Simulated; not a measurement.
# KCaF3 (model cell, started as cubic perovskite with Ca in the octahedra): a soft mode frozen in, part 2 of 3

Wanted: the energy along a soft mode of KCaF3 (model cell, started as cubic perovskite with Ca in the octahedra) and the structure at the end.

DFT LDA, scalar-relativistic, plane waves, PAW.

So far, highest frequency on the path or at a solved wavevector (cm⁻¹): step 2 (the dispersion) 556. Also lowest frequency on the path (cm⁻¹): step 2 -113.

The structure was built from a prototype and need not be the compound's stable phase.

### Step 5. Energy along the mode, all amplitudes (two of the runs are shown above)

An imaginary frequency means negative curvature, so the energy should fall and then rise again as anharmonic terms take over.

This step gave:

```yaml
depth_at_the_lowest_point_sampled: 24.59 meV/atom
largest_atomic_shift_at_that_point: 0.6 Å
```

Table of energy from the parent by largest atomic shift:

```csv
largest atomic shift (Å),energy from the parent (meV/atom)
0.000,0
0.040,-0.283
0.080,-1.12
0.140,-3.35
0.220,-7.80
0.320,-14.7
0.450,-22.9
0.600,-24.6
```

Displacement at unit largest shift by atom:

```csv
atom,x (Å),y (Å),z (Å),size
K1,0.00,0.00,0.00,0.00
K2,0.00,0.00,0.00,0.00
Ca3,0.00,0.00,0.00,0.00
Ca4,0.00,0.00,0.00,0.00
F5,1.00,0.00,0.00,1.00
F6,-1.00,0.00,0.00,1.00
F7,0.00,0.00,0.00,0.00
F8,0.00,0.00,0.00,0.00
F9,0.00,0.00,1.00,1.00
F10,0.00,0.00,-1.00,1.00
```

The lowest of the steps tried is the last one, at 0.6 Å, 24.6 meV/atom below the parent; the bottom of the well need not coincide with a step.

### Step 6. Relaxing from the distorted cell

Starting from the lowest point found, all atoms and the cell are let go, so that strain and other modes of the same symmetry can join in.

Contents of input.yaml:

```yaml
crystal:
  lattice:
    - [4.3207109843, 4.3207109843, 0.0]
    - [4.3207109843, 0.0, 4.3207109843]
    - [4.3207109843, 0.0, -4.3207109843]
  atoms:
    - { symbol: K, position: [0.0, 0.0, 0.0] }
    - { symbol: K, position: [0.0, 0.5, 0.5] }
    - { symbol: Ca, position: [0.5, 0.25, 0.75] }
    - { symbol: Ca, position: [0.5, 0.75, 0.25] }
    - { symbol: F, position: [0.5, 0.5694330172, 0.5694330172] }
    - { symbol: F, position: [0.5, -0.0694330172, -0.0694330172] }
    - { symbol: F, position: [0.0, 0.0, 0.5] }
    - { symbol: F, position: [0.0, 0.5, 0.0] }
    - { symbol: F, position: [0.5, 0.0694330172, 0.4305669828] }
    - { symbol: F, position: [0.5, 0.4305669828, 0.0694330172] }
kpoints:
  mp_grid: { grid: [6, 6, 6] }
hamiltonian:
  xc: lda
scf:
  occupations: { method: fixed }
output:
  forces: true
  stress: true
  eigenvalues: true
relax:
  adjacent_minimum: "off"
  f_tol: 0.002
  max_steps: 120
  cell: { stress_tol: 0.03 }
```

On the command line:

```bash
$ dft run input.yaml --threads 4 --pin off --max-ram 14336MiB --backend cpu --events-out ev --progress --plain --runs-dir out
```

Numbers of over 12 decimals in the logs are rounded to 6 here.

The program printed:

```text
[...]
Crystal: 10 atoms, lattice volume = 161.323 Å³
Basis set: ecut = 420 eV, 3143 PW (Γ)
Bands: 50, of which v1, the nominal top of the filled ones, is band 40 counted from 1 (39 counted from 0)
Symmetry: 16 space group operations
[...]
k-points: 30 of 216
[...]
SCF iter   1: F=—  HF=-11318.603595 eV  |F-HF|=—  |Δ(HF+E_count)|=         —  Δρ=1.77e-2  dr2=3.68e-1  ethr=1.77e-3  ⟨swp⟩=5.8  Hψ=5774  notcnv=0  defer=202
[...]
SCF iter   7: F=-11318.500356 eV  HF=-11318.500356 eV  |F-HF|=7.84e-9  |Δ(HF+E_count)|=   4.48e-7  Δρ=7.01e-6  dr2=7.94e-8  ethr=1.25e-10  ⟨swp⟩=13.1  Hψ=9301  notcnv=0
SCF 1 converged in 7 iterations: F = -11318.500356 eV  dr2 = 7.94e-8
[...]
relax step   1: F+E_penalty+E_count = -11318.50035605 eV  Δ(F+E_penalty+E_count) = +0.000e0 eV  max|allowed force component| = 9.087e-2 eV/Å  Δτ_max = 0.0000 Å  P = -2.139 GPa  Ω = 161.323 Å³  (7 SCF iters, dr2 threshold 1.00e-7 eV, accepted)
Crystal: 10 atoms, lattice volume = 155.395 Å³
Basis set: ecut = 420 eV, 3047 PW (Γ)
[...]
iter 1 solved again at ethr=3.44e-5 eV; its pass at ethr=3.10e-3 eV (dr2=2.75e-2 eV) is discarded
[...]
SCF iter   7: F=-11318.596528 eV  HF=-11318.596528 eV  |F-HF|=2.04e-8  |Δ(HF+E_count)|=   4.44e-7  Δρ=6.62e-6  dr2=5.64e-8  ethr=1.25e-9  ⟨swp⟩=3.0  Hψ=5474  notcnv=0
SCF 2 converged in 7 iterations: F = -11318.596528 eV  dr2 = 5.64e-8
relax step   2: F+E_penalty+E_count = -11318.59652805 eV  Δ(F+E_penalty+E_count) = -9.617e-2 eV  max|allowed force component| = 3.896e-2 eV/Å  Δτ_max = 0.0189 Å  P = -0.009 GPa  Ω = 155.395 Å³  energy of the carried Pulay correction = +2.393e-2 eV  (7 SCF iters, dr2 threshold 1.00e-6 eV, accepted)
Crystal: 10 atoms, lattice volume = 154.809 Å³
Basis set: ecut = 420 eV, 3027 PW (Γ)
[...]
SCF iter   5: F=-11318.606569 eV  HF=-11318.606570 eV  |F-HF|=2.07e-7  |Δ(HF+E_count)|=   1.93e-8  Δρ=1.79e-5  dr2=3.42e-7  ethr=1.25e-9  ⟨swp⟩=10.9  Hψ=7590  notcnv=0
SCF 3 converged in 5 iterations: F = -11318.606569 eV  dr2 = 3.42e-7
relax step   3: F+E_penalty+E_count = -11318.60656935 eV  Δ(F+E_penalty+E_count) = -1.004e-2 eV  max|allowed force component| = 3.953e-3 eV/Å  Δτ_max = 0.0015 Å  P = +0.112 GPa  Ω = 154.809 Å³  energy of the carried Pulay correction = +2.635e-2 eV  (5 SCF iters, dr2 threshold 1.00e-6 eV, accepted)
[...]
relax step   4: F+E_penalty+E_count = -11318.60559870 eV  Δ(F+E_penalty+E_count) = +9.707e-4 eV  max|allowed force component| = 1.772e-3 eV/Å  Δτ_max = 0.0016 Å  P = -0.005 GPa  Ω = 155.076 Å³  energy of the carried Pulay correction = +2.525e-2 eV  (5 SCF iters, dr2 threshold 9.50e-8 eV, accepted)
[...]
relax step   5: F+E_penalty+E_count = -11318.60559828 eV  Δ(F+E_penalty+E_count) = +4.186e-7 eV  max|allowed force component| = 3.832e-4 eV/Å  Δτ_max = 0.0007 Å  P = -0.001 GPa  Ω = 155.077 Å³  energy of the carried Pulay correction = +2.524e-2 eV  (6 SCF iters, accepted)
[...]
relax step   6: F+E_penalty+E_count = -11318.58834876 eV  Δ(F+E_penalty+E_count) = +1.725e-2 eV  max|allowed force component| = 3.744e-4 eV/Å  Δτ_max = 0.0000 Å  P = -0.234 GPa  Ω = 155.077 Å³  stress off target by 3.13e-1 GPa  SCF on the basis re-selected at this cell (its energy is not comparable with the rows above)  (7 SCF iters)
[...]
relax step   7: F+E_penalty+E_count = -11318.59173182 eV  Δ(F+E_penalty+E_count) = -3.383e-3 eV  max|allowed force component| = 1.451e-4 eV/Å  Δτ_max = 0.0066 Å  P = +0.004 GPa  Ω = 154.413 Å³  energy of the carried Pulay correction = +2.688e-3 eV  (5 SCF iters, dr2 threshold 2.44e-7 eV, accepted)
[...]
SCF iter   6: F=-11318.589013 eV  HF=-11318.589013 eV  |F-HF|=2.18e-11  |Δ(HF+E_count)|=  1.64e-11  Δρ=1.83e-7  dr2=3.29e-11  ethr=1.00e-12  ⟨swp⟩=13.7  Hψ=9035  notcnv=0
SCF 8 converged in 6 iterations: F = -11318.589013 eV  dr2 = 3.29e-11
[...]
relax step   8: F+E_penalty+E_count = -11318.58901303 eV  Δ(F+E_penalty+E_count) = +2.719e-3 eV  max|allowed force component| = 1.198e-4 eV/Å  Δτ_max = 0.0000 Å  P = -0.015 GPa  Ω = 154.413 Å³  stress off target by 2.17e-2 GPa  SCF on the basis re-selected at this cell (its energy is not comparable with the rows above)  (6 SCF iters)
[...]
SCF converged after 6 iterations
Free energy (F): -11318.589013 eV
[...]
Internal energy: -11318.589013 eV  (E = F + TS)
E sigma→0 (E₀):  -11318.589013 eV
Fermi energy:    1.824445 eV
[...]
--- Forces (eV/Å), atoms counted from 1 ---
  atom   1  K      0.00000000     0.00000000     0.00000000
  atom   2  K      0.00000000     0.00000000     0.00000000
  atom   3  Ca    -0.00000000     0.00000000     0.00000000
  atom   4  Ca    -0.00000000     0.00000000    -0.00000000
  atom   5  F     -0.00011985     0.00000000     0.00000000
  atom   6  F      0.00011985     0.00000000     0.00000000
  atom   7  F      0.00000000     0.00000000     0.00000000
  atom   8  F      0.00000000     0.00000000     0.00000000
  atom   9  F      0.00000000     0.00000000    -0.00011985
  atom  10  F      0.00000000     0.00000000     0.00011985
  max |Σ_I F_I| component: 2.17e-19 eV/Å
--- Stress (GPa, compression-positive) ---
       -0.021709       0.000000       0.000000
        0.000000      -0.002661       0.000000
        0.000000       0.000000      -0.021709
  P = ⅓ Tr σ = -0.0154 GPa (-0.154 kbar)
--- Band table (eV; the first three rows and the last of 30) ---
  k-point 0: bands = [... 36 lower, 1.7139, 1.7139, 1.8244, 1.8244, 8.4933, 10.8208, 10.8208, 10.8834, ... 6 higher]
  k-point 1: bands = [... 36 lower, 1.6787, 1.6984, 1.7174, 1.8000, 8.7979, 10.8928, 10.9435, 10.9889, ... 6 higher]
  k-point 2: bands = [... 36 lower, 1.5775, 1.6124, 1.7434, 1.7723, 9.5842, 11.0896, 11.2143, 11.2211, ... 6 higher]
  k-point 29: bands = [... 36 lower, 1.3786, 1.6087, 1.8217, 1.8217, 10.2957, 11.1169, 11.1169, 11.4538, ... 6 higher]
--- Relaxed structure (6 steps of the walk, 6 accepted, 2 SCFs on fresh bases) ---
  F+E_penalty+E_count = -11318.58901303 eV   max|allowed force component| = 1.198e-4 eV/Å   (the final SCF, on the basis selected at the relaxed cell)
  cell:  # Å, volume = 154.4132 Å³
    - [4.204389, 4.367658, 0]
    - [4.204389, 0.0, 4.204389]
    - [4.204389, 0.0, -4.204389]
  atoms:
    - { symbol: K, position: [0, 0, 0] }
    - { symbol: K, position: [0, 0.5, 0.5] }
    - { symbol: Ca, position: [0.5, 0.250000, 0.750000] }
    - { symbol: Ca, position: [0.5, 0.750000, 0.250000] }
    - { symbol: F, position: [0.5, 0.572283, 0.572283] }
    - { symbol: F, position: [0.5, -0.072283, -0.072283] }
    - { symbol: F, position: [0, 0.0, 0.5] }
    - { symbol: F, position: [0, 0.5, 0.0] }
    - { symbol: F, position: [0.5, 0.072283, 0.427717] }
    - { symbol: F, position: [0.5, 0.427717, 0.072283] }
```

Elapsed: 31 s, on 4 threads of Arm Neoverse V1, shared host; peak memory 0.59 GiB.

Relaxation path:

```csv
step,energy less that of the first step (eV),largest force component (eV/Å),pressure (GPa),volume (Å³)
1,0.0000,0.0909,-2.14,161.32
2,-0.0962,0.0390,-0.01,155.39
3,-0.1062,0.0040,0.11,154.81
4,-0.1052,0.0018,-0.01,155.08
5,-0.1052,0.0004,0.00,155.08
6*,-0.0880,0.0004,-0.23,155.08
7,-0.0914,0.0001,0.00,154.41
8*,-0.0887,0.0001,-0.02,154.41
```

Relaxation steps marked * repeat the geometry before them on a plane-wave basis chosen anew for their cell, so energy and pressure can jump there.

Forces are held to the 16 operations that the run works with; a distortion that breaks them can't arise in this run.

```csv
"conventional cell, symmetrised",before,after,change
a (Å),6.110,5.946,-2.7 %
b (Å),6.110,5.946,-2.7 %
c (Å),8.641,8.735,+1.1 %
volume (Å³/atom),16.13,15.44,-4.3 %
```

The atoms that moved most (Å, as changes of fractional coordinates times the final cell):

```csv
atom,dx,dy,dz,length
F5,0.024,0.000,0.000,0.024
F6,-0.024,0.000,0.000,0.024
F10,0.000,0.000,-0.024,0.024
F9,0.000,0.000,0.024,0.024
```

This step gave:

| Property | Result |
| --- | --- |
| pressure | -0.01536 GPa |
| gap on the k-mesh | 6.669 eV |
| volume per atom | 15.44 Å³ |

The distorted start has space group I4/mcm; the relaxation ends in I4/mcm.

### Step 7. The new phase in its own primitive cell

The relaxed structure is symmetrised, reduced to its primitive cell and relaxed tightly, as its phonons need.

Contents of input.yaml:

```yaml
crystal:
  lattice:
    - [-2.9729520733, 2.9729520733, 4.3676580425]
    - [2.9729520733, -2.9729520733, 4.3676580425]
    - [2.9729520733, 2.9729520733, -4.3676580425]
  atoms:
    - { symbol: K, position: [0.75, 0.25, 0.5] }
    - { symbol: K, position: [0.25, 0.75, 0.5] }
    - { symbol: Ca, position: [0.0, 0.0, 0.0] }
    - { symbol: Ca, position: [0.5, 0.5, 0.0] }
    - { symbol: F, position: [0.1777172389, 0.6777172389, 0.8554344778] }
    - { symbol: F, position: [0.8222827611, 0.3222827611, 0.1445655222] }
    - { symbol: F, position: [0.25, 0.25, 0.0] }
    - { symbol: F, position: [0.75, 0.75, 0.0] }
    - { symbol: F, position: [0.3222827611, 0.1777172389, 0.5] }
    - { symbol: F, position: [0.6777172389, 0.8222827611, 0.5] }
kpoints:
  mp_grid: { grid: [6, 6, 6] }
hamiltonian:
  xc: lda
scf:
  occupations: { method: fixed }
output:
  forces: true
  stress: true
  eigenvalues: true
relax:
  adjacent_minimum: "off"
  f_tol: 0.001
  max_steps: 60
  cell: { stress_tol: 0.01 }
```

The program printed:

```text
[...]
Crystal: 10 atoms, lattice volume = 154.413 Å³
Basis set: ecut = 420 eV, 3035 PW (Γ)
Bands: 50, of which v1, the nominal top of the filled ones, is band 40 counted from 1 (39 counted from 0)
Symmetry: 16 space group operations
[...]
k-points: 30 of 216
[...]
- { symbol: K, position: [0.25, 0.75, 0.5] }
    - { symbol: Ca, position: [0, 0, 0] }
    - { symbol: Ca, position: [0.5, 0.5, 0] }
    - { symbol: F, position: [0.177682, 0.677682, 0.855364] }
    - { symbol: F, position: [0.822318, 0.322318, 0.144636] }
    - { symbol: F, position: [0.25, 0.25, 0] }
    - { symbol: F, position: [0.750000, 0.750000, 0] }
    - { symbol: F, position: [0.322318, 0.177682, 0.5] }
    - { symbol: F, position: [0.677682, 0.822318, 0.5] }
[key lines of the parts left out:]
SCF converged after 5 iterations
Free energy (F): -11318.588992 eV
Fermi energy:    1.826841 eV
P = ⅓ Tr σ = -0.0022 GPa (-0.022 kbar)
```

The job ended after 11 s (4 threads; peak memory 0.58 GiB; 43 s of CPU time).

Little changed from the start: no atom moved by 0.005 Å and no cell edge by 0.1 %.

This step gave:

* pressure: -0.002209 GPa
* gap on the k-mesh: 6.670 eV
* direct gap on mesh: 6.670 eV

The largest force component left is 0.051 meV/Å and the pressure is -0.002 GPa, within the tolerances set. The cell now holds 15.44 Å³/atom.

(Continued in part 3 of 3.)

[Logs are printed without paths, hosts, clocks, repeated set-up lines and the standing remarks that a program may print on its own settings, such as how far it seeks lower states.]

[Hosts, paths, dates, database ids (printed as entryN), source tags and the programs' standing remarks are cut or masked in the printed files.]
